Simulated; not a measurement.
# Ba2C (model cell, started as antifluorite): from the cell to its phonons

How does Ba2C (model cell, started as antifluorite) vibrate, and is this structure a minimum?

Calculated with an electronic-structure code; DFT PBEsol, scalar-relativistic, plane waves, norm-conserving pseudopotentials.

The structure was built from a prototype and need not be the compound's stable phase.

### Step 1. Set-up

The structure is cubic, space group Fm-3m (No. 225). The conventional cell has a = 6.319 Å, b = 6.319 Å, c = 6.319 Å, α = 90.00°, β = 90.00°, γ = 90.00°. Nearest to C lie 8 Ba at 2.74 Å. Nearest to Ba lie 4 C at 2.74 Å. Farther neighbours are not listed.

### Step 2. Rough relaxation

A rough relaxation comes first, because large forces or stress need no tight tolerances yet.

Input file input.yaml:

```yaml
crystal:
  lattice:
    - [0.0, 3.15926, 3.15926]
    - [3.15926, 0.0, 3.15926]
    - [3.15926, 3.15926, 0.0]
  atoms:
    - { symbol: C, position: [0.0, 0.0, 0.0] }
    - { symbol: Ba, position: [0.25, 0.25, 0.25] }
    - { symbol: Ba, position: [0.75, 0.75, 0.75] }
kpoints:
  mp_grid: { grid: [6, 6, 6] }
hamiltonian:
  xc: pbesol
  pseudopotentials: { kind: nc }
scf:
  occupations: { method: gaussian, width: 0.1 }
output:
  forces: true
  stress: true
  eigenvalues: true
relax:
  adjacent_minimum: "off"
  f_tol: 0.05
  max_steps: 80
  cell: { stress_tol: 0.5 }
```

Started as:

```sh
$ dft run input.yaml --threads 4 --pin off --max-ram 7168MiB --backend cpu --events-out ev --progress --plain --runs-dir out
```

Numbers of over 12 decimals in the logs are rounded to 6 here.

The program printed:

```text
The last accepted step is kept in <dir> (removed where the run ends without a failure and the disk answers)
Engine: dft, aarch64-unknown-linux-gnu
Pseudopotentials: kind: nc
Pseudopotential: C, nc, valence charge 4, recommended cutoff 1115.666836 eV (normal), C.nc.paw (PseudoDojo's, or run here from an input of PseudoDojo's: the run reads no file of this project's for it)
[...]
--- Relaxed structure (4 steps of the walk, 4 accepted, 1 SCFs on fresh bases) ---
  F+E_penalty+E_count = -1685.58058446 eV   max|allowed force component| = 2.035e-16 eV/Å   (the final SCF, on the basis selected at the relaxed cell)
  cell:  # Å, volume = 80.6163 Å³
    - [0, 3.428711, 3.428711]
    - [3.428711, 0, 3.428711]
    - [3.428711, 3.428711, 0]
  atoms:
    - { symbol: C, position: [0, 0, 0] }
    - { symbol: Ba, position: [0.25, 0.25, 0.25] }
    - { symbol: Ba, position: [0.75, 0.75, 0.75] }
[key lines of the parts left out:]
SCF converged after 6 iterations
Free energy (F): -1685.580584 eV
Fermi energy:    10.286066 eV
P = ⅓ Tr σ = 0.3312 GPa (3.312 kbar)
```

Run time: 5.7 s. Hardware: 4 threads of Arm Neoverse V2, shared host; peak memory 0.55 GiB; 21 s of CPU time.

Relaxation path:

```tsv
step	energy less that of the first step (eV)	largest force component (eV/Å)	pressure (GPa)	volume (Å³)
1	0.0000	0.0000	17.09	63.06
2	-0.6470	0.0000	5.52	72.74
3	-0.7654	0.0000	1.39	78.47
4	-0.7756	0.0000	0.20	80.62
5*	-0.7838	0.0000	0.33	80.62
```

Relaxation steps marked * repeat the geometry before them on a plane-wave basis chosen anew for their cell, so energy and pressure can jump there.

The run keeps the 48 symmetry operations that it works with, so distortions that break them were not tested.

```tsv
conventional cell, symmetrised	before	after	change
a (Å)	6.319	6.857	+8.5 %
b (Å)	6.319	6.857	+8.5 %
c (Å)	6.319	6.857	+8.5 %
volume (Å³/atom)	21.02	26.87	+27.8 %
```

Final coordinates:

```
C Ba
1.0
     0.00000    3.42871    3.42871
     3.42871    0.00000    3.42871
     3.42871    3.42871    0.00000
C Ba
1 2
Cartesian
  0.0000 0.0000 0.0000
  1.7144 1.7144 1.7144
  5.1431 5.1431 5.1431
```

This step gave:

```yaml
pressure: 0.3312 GPa
volume_per_atom: 26.87 Å³
gap_on_the_k_mesh: 0 eV
```

In this step the volume went from 21.02 to 26.87 Å³/atom.

### Step 3. Bringing the structure to rest

Harmonic phonons are second derivatives at a point where the forces vanish, and they are wanted at zero stress, so atoms and cell are relaxed first.

Input file input.yaml:

```yaml
crystal:
  lattice:
    - [0.0, 3.4287109874, 3.4287109874]
    - [3.4287109874, 0.0, 3.4287109874]
    - [3.4287109874, 3.4287109874, 0.0]
  atoms:
    - { symbol: C, position: [0.0, 0.0, 0.0] }
    - { symbol: Ba, position: [0.25, 0.25, 0.25] }
    - { symbol: Ba, position: [0.75, 0.75, 0.75] }
kpoints:
  mp_grid: { grid: [10, 10, 10] }
hamiltonian:
  xc: pbesol
  pseudopotentials: { kind: nc }
scf:
  occupations: { method: gaussian, width: 0.1 }
output:
  forces: true
  stress: true
  eigenvalues: true
  write_density: true
  write_potential: true
  elf: true
  volumetric_format: npy
relax:
  adjacent_minimum: "off"
  f_tol: 0.005
  max_steps: 80
  cell: { stress_tol: 0.05 }
```

The program printed:

```text
[...]
Crystal: 3 atoms, lattice volume = 80.616 Å³
Basis set: ecut = 1115.666836 eV, 6855 PW (Γ), exchange–correlation on 108×108×108 points (8 copies of the dense FFT grid, shifted against one another)
Bands: 16, of which v1, the nominal top of the filled ones, is band 12 counted from 1 (11 counted from 0)
Symmetry: 48 space group operations
[...]
k-points: 47 of 1000
[...]
SCF iter   1: F=—  HF=-1685.956473 eV  |F-HF|=—  |Δ(HF+E_count)|=         —  Δρ=2.94e-2  dr2=2.01e0  ethr=3.10e-3  ⟨swp⟩=11.7  Hψ=6548  notcnv=0
[...]
SCF iter   8: F=-1685.580986 eV  HF=-1685.580986 eV  |F-HF|=2.11e-9  |Δ(HF+E_count)|=   1.12e-7  Δρ=6.41e-6  dr2=1.79e-8  ethr=4.17e-10  ⟨swp⟩=19.1  Hψ=8518  notcnv=0
SCF 1 converged in 8 iterations: F = -1685.580986 eV  dr2 = 1.79e-8
relax step   1: F+E_penalty+E_count = -1685.58098634 eV  Δ(F+E_penalty+E_count) = +0.000e0 eV  max|allowed force component| = 2.467e-17 eV/Å  Δτ_max = 0.0000 Å  P = +0.339 GPa  Ω = 80.616 Å³  (8 SCF iters, dr2 threshold 1.00e-7 eV, accepted)
Crystal: 3 atoms, lattice volume = 81.709 Å³
[...]
SCF iter   5: F=-1685.581332 eV  HF=-1685.581332 eV  |F-HF|=3.53e-8  |Δ(HF+E_count)|=   1.73e-6  Δρ=1.42e-5  dr2=6.18e-8  ethr=1.20e-9  ⟨swp⟩=17.6  Hψ=8595  notcnv=0
SCF 2 converged in 5 iterations: F = -1685.581332 eV  dr2 = 6.18e-8
relax step   2: F+E_penalty+E_count = -1685.58133221 eV  Δ(F+E_penalty+E_count) = -3.459e-4 eV  max|allowed force component| = 2.390e-16 eV/Å  Δτ_max = 0.0000 Å  P = -0.196 GPa  Ω = 81.709 Å³  energy of the carried Pulay correction = -1.209e-4 eV  (5 SCF iters, dr2 threshold 2.88e-7 eV, accepted)
Crystal: 3 atoms, lattice volume = 81.305 Å³
[...]
SCF iter   5: F=-1685.581628 eV  HF=-1685.581628 eV  |F-HF|=4.60e-9  |Δ(HF+E_count)|=   3.25e-8  Δρ=4.40e-6  dr2=1.97e-8  ethr=4.00e-10  ⟨swp⟩=17.2  Hψ=7762  notcnv=0
SCF 3 converged in 5 iterations: F = -1685.581628 eV  dr2 = 1.97e-8
relax step   3: F+E_penalty+E_count = -1685.58162796 eV  Δ(F+E_penalty+E_count) = -2.958e-4 eV  max|allowed force component| = 1.634e-16 eV/Å  Δτ_max = 0.0000 Å  P = -0.003 GPa  Ω = 81.305 Å³  energy of the carried Pulay correction = -7.641e-5 eV  (5 SCF iters, dr2 threshold 9.61e-8 eV, accepted)
[...]
SCF iter   1: F=—  HF=-1685.581723 eV  |F-HF|=—  |Δ(HF+E_count)|=         —  Δρ=7.74e-6  dr2=2.08e-8  ethr=5.14e-7  ⟨swp⟩=5.1  Hψ=9812  notcnv=0
eigensolver tolerance schedule: the retry pair's looser diagonalisation over-reported the residual by 5923.16 of it (diagonalisation noise at 53.09 of the residual, at the tolerance the schedule requests for it); recorded, not acted on — ethr = c·dr2/N_el stays at c = 1.0e-1
[...]
SCF iter   2: F=—  HF=-1685.581710 eV  |F-HF|=—  |Δ(HF+E_count)|=   1.23e-5  Δρ=4.43e-6  dr2=1.12e-8  ethr=8.67e-11  ⟨swp⟩=4.5  Hψ=2005  notcnv=0
[...]
SCF iter   6: F=-1685.581710 eV  HF=-1685.581710 eV  |F-HF|=9.09e-13  |Δ(HF+E_count)|=  1.06e-10  Δρ=2.97e-8  dr2=1.03e-12  ethr=1.00e-12  ⟨swp⟩=12.8  Hψ=5598  notcnv=0
SCF 4 converged in 6 iterations: F = -1685.581710 eV  dr2 = 1.03e-12
relax step   4: F+E_penalty+E_count = -1685.58171037 eV  Δ(F+E_penalty+E_count) = -8.241e-5 eV  max|allowed force component| = 1.110e-16 eV/Å  Δτ_max = 0.0000 Å  P = -0.001 GPa  Ω = 81.305 Å³  stress off target by 9.45e-4 GPa  SCF on the basis re-selected at this cell (its energy is not comparable with the rows above)  (6 SCF iters)
[...]
SCF converged after 6 iterations
Free energy (F): -1685.581710 eV
[...]
Internal energy: -1685.578734 eV  (E = F + TS)
E sigma→0 (E₀):  -1685.580222 eV
Entropy (-TS):   -0.002976 eV (-0.992 meV/atom)
Fermi energy:    10.252819 eV
[...]
--- Stress (GPa, compression-positive) ---
       -0.000945      -0.000000      -0.000000
       -0.000000      -0.000945      -0.000000
       -0.000000      -0.000000      -0.000945
  P = ⅓ Tr σ = -0.0009 GPa (-0.009 kbar)
--- Band table (eV; the first three rows and the last of 47) ---
  k-point 0: bands = [... 8 lower, 2.1246, 8.1636, 8.1636, 8.1636, 10.3701, 10.4260, 10.4260, 14.7032]
  k-point 1: bands = [... 8 lower, 2.2134, 8.1694, 8.2524, 8.2524, 10.5756, 10.5756, 10.7150, 14.2819]
  k-point 2: bands = [... 8 lower, 2.4170, 8.3303, 8.5057, 8.5057, 11.0042, 11.0042, 11.5049, 13.5364]
  k-point 46: bands = [... 8 lower, 2.7438, 9.2762, 9.4008, 9.7672, 11.0498, 12.2255, 12.3275, 13.4019]
--- Relaxed structure (3 steps of the walk, 3 accepted, 1 SCFs on fresh bases) ---
[...]
cell:  # Å, volume = 81.3052 Å³
    - [0, 3.438450, 3.438450]
    - [3.438450, 0, 3.438450]
    - [3.438450, 3.438450, 0]
  atoms:
    - { symbol: C, position: [0, 0, 0] }
    - { symbol: Ba, position: [0.25, 0.25, 0.25] }
    - { symbol: Ba, position: [0.750000, 0.750000, 0.750000] }
```

Run time: 16 s. Hardware: 4 threads; peak memory 0.66 GiB; 64 s of CPU time.

The steps of the relaxation:

```tsv
step	energy less that of the first step (eV)	largest force component (eV/Å)	pressure (GPa)	volume (Å³)
1	0.0000	0.0000	0.34	80.62
2	-0.0003	0.0000	-0.20	81.71
3	-0.0006	0.0000	0.00	81.31
4*	-0.0007	0.0000	0.00	81.31
```

Relaxation steps marked * repeat the geometry before them on a plane-wave basis chosen anew for their cell, so energy and pressure can jump there.

The run keeps the 48 symmetry operations that it works with, so distortions that break them were not tested.

```tsv
conventional cell, symmetrised	before	after	change
a (Å)	6.857	6.877	+0.3 %
b (Å)	6.857	6.877	+0.3 %
c (Å)	6.857	6.877	+0.3 %
volume (Å³/atom)	26.87	27.10	+0.9 %
```

The relaxed structure:

```cif
data_structure
_symmetry_space_group_name_H-M 'P 1'
_symmetry_Int_Tables_number 1
_cell_length_a 4.8627
_cell_length_b 4.8627
_cell_length_c 4.8627
_cell_angle_alpha 60.000
_cell_angle_beta 60.000
_cell_angle_gamma 60.000
_cell_volume 81.31
loop_
_atom_site_label
_atom_site_type_symbol
_atom_site_fract_x
_atom_site_fract_y
_atom_site_fract_z
_atom_site_occupancy
C1 C 0.00000 0.00000 0.00000 1
Ba2 Ba 0.25000 0.25000 0.25000 1
Ba3 Ba 0.75000 0.75000 0.75000 1
```

This step gave:

```yaml
pressure: -9.45e-4 GPa
volume_per_atom: 27.10 Å³
```

Electrostatic potential energy in the ac plane of a cell with a along [110], b along [-110] and c along [001] of the cube at fractional y = 0.000, with atoms of C and Ba within 0.2 Å of it. With pseudopotentials it is smooth inside the atoms' cores, unlike the true potential.

Ten even steps from '0' (-113 eV) to '9' (13 eV), each cell a mean:
```
479999999999745899999999985
899999889999988999988899998
999987557899999999865689999
999974004799999998620268999
999972002799999998500058999
999974004799999998610268999
999987557899999999865689999
999998888999999999988899999
999999999999999999999999999
999999999999999999999999999
999999999999999999999999999
999998778999999999877789999
999985335899999999742479999
999972003799999998500058999
999972002799999998500058999
999985225899999999742479999
999998778999999999877789999
689999999999867999999999997
369999999999634899999999984
```
Columns run along a (9.7 Å; values clipped at the 3rd and 97th percentile), rows up along c (6.9 Å), edges of the conventional cell, whose origin can differ from the input's. Atoms in or near the plane, at fractional coordinates: C at (0.00, 0.00), C at (0.50, 0.00), Ba at (0.25, 0.25), Ba at (0.75, 0.25), Ba at (0.25, 0.75), Ba at (0.75, 0.75).

ELF in the ac plane of a cell with a along [110], b along [-110] and c along [001] of the cube at fractional y = 0.000, with atoms of C and Ba within 0.2 Å of it. It is the smooth field of the valence electrons, not physical close to the nuclei.

Values, 10 rows by 16 columns, each cell a mean:
```
0.60 0.69 0.27 0.34 0.39 0.25 0.58 0.66 0.60 0.69 0.27 0.34 0.39 0.25 0.58 0.66
0.68 0.35 0.50 0.73 0.67 0.63 0.31 0.62 0.68 0.35 0.50 0.73 0.67 0.63 0.31 0.62
0.31 0.21 0.74 0.42 0.24 0.80 0.32 0.25 0.31 0.21 0.74 0.42 0.24 0.80 0.32 0.25
0.16 0.14 0.58 0.79 0.79 0.70 0.21 0.13 0.16 0.14 0.58 0.79 0.79 0.70 0.21 0.13
0.21 0.12 0.12 0.22 0.23 0.14 0.10 0.19 0.21 0.12 0.12 0.22 0.23 0.14 0.10 0.19
0.19 0.11 0.18 0.38 0.41 0.25 0.11 0.17 0.19 0.11 0.18 0.38 0.41 0.25 0.11 0.17
0.17 0.16 0.67 0.77 0.69 0.77 0.26 0.14 0.17 0.16 0.67 0.77 0.69 0.77 0.26 0.14
0.39 0.23 0.71 0.41 0.23 0.78 0.30 0.32 0.39 0.23 0.71 0.41 0.23 0.78 0.30 0.32
0.74 0.44 0.42 0.74 0.77 0.54 0.33 0.70 0.74 0.44 0.42 0.74 0.77 0.54 0.33 0.70
0.44 0.72 0.30 0.20 0.22 0.21 0.64 0.59 0.44 0.72 0.30 0.20 0.22 0.21 0.64 0.59
```
Columns run along a (9.7 Å), rows up along c (6.9 Å), edges of the conventional cell, whose origin can differ from the input's. Atoms in or near the plane, at fractional coordinates: C at (0.00, 0.00), C at (0.50, 0.00), Ba at (0.25, 0.25), Ba at (0.75, 0.25), Ba at (0.25, 0.75), Ba at (0.75, 0.75).

Valence density in the ac plane of a cell with a along [110], b along [-110] and c along [001] of the cube at fractional y = 0.000, with atoms of C and Ba within 0.2 Å of it. It is the smooth field of the valence electrons, not physical close to the nuclei.

Ten even steps from '0' (0.0 e/Å³) to '9' (1.4 e/Å³), each cell a mean:
```
983100000013899521000001259
642112332112465311134311135
211137996311122112589841112
000159458510000013874783100
000277007720000014930394100
000169449610000003973783000
000137997300000001589851000
000012442100000000134310000
000000000000000000001000000
000000000000000000000000000
000001111000000000011100000
000024664100000001367531000
000149889410000002798972000
000278128720000014940594000
000278118620000014940494100
110148888410111112797972111
321124774211243211367631123
962111221113698411112111148
694100000014969621000001269
```
Columns run along a (9.7 Å), rows up along c (6.9 Å), edges of the conventional cell, whose origin can differ from the input's. Atoms in or near the plane, at fractional coordinates: C at (0.00, 0.00), C at (0.50, 0.00), Ba at (0.25, 0.25), Ba at (0.75, 0.25), Ba at (0.25, 0.75), Ba at (0.75, 0.75).

In this step the volume went from 26.87 to 27.10 Å³/atom.

### Step 4. Tight relaxation

Phonons need a cell at rest on their own settings, so the relaxation is repeated with tight tolerances on forces and stress, using the mesh and the filling of the phonon run that follows.

Input file input.yaml:

```yaml
crystal:
  lattice:
    - [0.0, 3.4384504321, 3.4384504321]
    - [3.4384504321, 0.0, 3.4384504321]
    - [3.4384504321, 3.4384504321, 0.0]
  atoms:
    - { symbol: C, position: [0.0, 0.0, 0.0] }
    - { symbol: Ba, position: [0.25, 0.25, 0.25] }
    - { symbol: Ba, position: [0.75, 0.75, 0.75] }
kpoints:
  mp_grid: { grid: [12, 12, 12] }
hamiltonian:
  xc: pbesol
  pseudopotentials: { kind: nc }
scf:
  occupations: { method: methfessel_paxton, width: 0.2 }
output:
  forces: true
  stress: true
  eigenvalues: true
relax:
  adjacent_minimum: "off"
  f_tol: 0.001
  max_steps: 60
  cell: { stress_tol: 0.01 }
```

The program printed:

```text
[...]
Crystal: 3 atoms, lattice volume = 81.305 Å³
Basis set: ecut = 1115.666836 eV, 6855 PW (Γ), exchange–correlation on 108×108×108 points (8 copies of the dense FFT grid, shifted against one another)
Bands: 16, of which v1, the nominal top of the filled ones, is band 12 counted from 1 (11 counted from 0)
Symmetry: 48 space group operations
[...]
k-points: 72 of 1728
[...]
--- Relaxed structure (1 steps of the walk, 1 accepted, 1 SCFs on fresh bases) ---
[...]
cell:  # Å, volume = 81.3052 Å³
    - [0.0, 3.4384504321, 3.4384504321]
    - [3.4384504321, 0.0, 3.4384504321]
    - [3.4384504321, 3.4384504321, 0.0]
  atoms:
    - { symbol: C, position: [0.0, 0.0, 0.0] }
    - { symbol: Ba, position: [0.25, 0.25, 0.25] }
    - { symbol: Ba, position: [0.75, 0.75, 0.75] }
[key lines of the parts left out:]
SCF converged after 7 iterations
Free energy (F): -1685.578605 eV
Fermi energy:    10.269654 eV
P = ⅓ Tr σ = 0.0054 GPa (0.054 kbar)
```

Elapsed: 13 s, on 4 threads; peak memory 0.74 GiB; 51 s of CPU time.

Little changed from the start: no atom moved by 0.005 Å and no cell edge by 0.1 %.

This step gave:

```
pressure : 0.005433 GPa
```

The forces vanish by symmetry and the pressure is 0.005 GPa, within the tolerances set. The cell now holds 27.10 Å³/atom.

### Step 5. Zone-centre response

The zone centre comes first: it holds the modes that light can see, as far as symmetry allows. No field response is asked, since the mesh shows no gap.

Edit input.yaml of step 4 so:

```diff
@@ -17,9 +17,4 @@
 output:
-  forces: true
-  stress: true
   eigenvalues: true
-relax:
-  adjacent_minimum: "off"
-  f_tol: 0.001
-  max_steps: 60
-  cell: { stress_tol: 0.01 }
+phonons:
+  method: dfpt
```

The program printed:

```text
zone centre: on kpoints.mp_grid the ground state, and the responses unless they are solved on pairs of k-points, stand on 163 of the mesh's 1728 k-points, reduced under 8 symmetry operations, with k and −k counted as one. Each operation leaves every solved displacement unchanged or reverses it
[...]
Crystal: 3 atoms, lattice volume = 81.305 Å³
Basis set: ecut = 1115.666836 eV, 6855 PW (Γ), exchange–correlation on 108×108×108 points (8 copies of the dense FFT grid, shifted against one another)
Bands: 16, of which v1, the nominal top of the filled ones, is band 12 counted from 1 (11 counted from 0)
Symmetry: 48 space group operations
k-points: 163 of 1728 (irreducible under 8 space group operations, time reversal used)
[...]
SCF iter   1: F=—  HF=-1685.947609 eV  |F-HF|=—  |Δ(HF+E_count)|=         —  Δρ=2.90e-2  dr2=1.97e0  ethr=3.10e-3  ⟨swp⟩=11.1  Hψ=21740  notcnv=0
[...]
SCF iter  11: F=-1685.578605 eV  HF=-1685.578605 eV  |F-HF|=6.82e-13  |Δ(HF+E_count)|=  1.00e-11  S|Δr|=    0.00e0  Δρ=4.20e-8  dr2=7.41e-13  ethr=1.00e-12  ⟨swp⟩=12.9  Hψ=21236  notcnv=0
SCF 1 converged in 11 iterations: F = -1685.578605 eV  dr2 = 7.41e-13
DFPT response loops at Γ: preconditioner auto → Kerker (q_TF=auto, 2.226 Å⁻¹) (partly filled bands, converged f_vac=0.000); β = 1.00, the filter's whole step (`scf.mixing.beta` (0.50) is not read by the response loops under this deck's `scf.mixing.preconditioner`; to damp them name `kerker` or `kerker_dos`, under which they read `scf.mixing.beta`, and type it under 1.00, their step now; both keys bind the ground state too); Broyden in place of MSR1
SCF converged after 11 iterations
[...]
Free energy (F): -1685.578605 eV
[...]
Internal energy: -1685.584772 eV  (E = F + TS)
E sigma→0 (E₀):  -1685.580146 eV
Entropy (-TS):   0.006168 eV (2.056 meV/atom)
Fermi energy:    10.269654 eV
[...]
--- Band table (eV; the first three rows and the last of 163) ---
  k-point 0: bands = [... 8 lower, 2.1291, 8.1658, 8.1658, 8.1658, 10.3697, 10.4261, 10.4261, 14.7049]
  k-point 1: bands = [... 8 lower, 2.1920, 8.1657, 8.2277, 8.2277, 10.5304, 10.5304, 10.6146, 14.3990]
  k-point 2: bands = [... 8 lower, 2.3481, 8.2491, 8.4072, 8.4072, 10.8335, 10.8335, 11.2250, 13.7688]
  k-point 162: bands = [... 8 lower, 2.7591, 9.3617, 9.5318, 9.5318, 11.1118, 12.3495, 12.3495, 13.3035]
--- Phonons (Γ-DFPT): 2 representative perturbations + reference, on 163 of 1728 k-points (Σ response iterations 6) ---
  k mesh reduced under 8 symmetry operations, with k and −k counted as one. Each operation leaves every solved displacement unchanged or reverses it
  ASR residual: 2.131e-5 → 0.000e0 eV/Å²; symmetrization residual: 2.852e-7 eV/Å²
  ASR residual per site (eV/Å²): 2.13e-5 3.88e-6 3.88e-6
  Γ frequencies (cm⁻¹): 0.00 0.00 0.00 68.86 68.86 68.86 231.16 231.16 231.16
  non-analytic LO–TO correction: not included (Born effective charges unavailable; polar crystals: no LO–TO splitting at Γ)
```

It took 64 s on 4 threads; peak memory 3.4 GiB.

The column dr2 measures how far the density is from self-consistency, as an energy; F and HF (Harris–Foulkes) agree once it is small.

This step gave:

| Item | Value |
| --- | --- |
| sum-rule residual before enforcement | 2.13e-5 eV/Å² |
| point group | m-3m |
| highest optical mode at the zone centre (no LO-TO term) | 231.2 cm⁻¹ |
| lowest optical zone-centre mode | 68.86 cm⁻¹ |

(Continued in part 2 of 2.)

[Logs are printed without paths, hosts, clocks, repeated set-up lines and the standing remarks that a program may print on its own settings, such as how far it seeks lower states.]

[Hosts, paths, dates, database ids (printed as entryN), source tags and the programs' standing remarks are cut or masked in the printed files.]
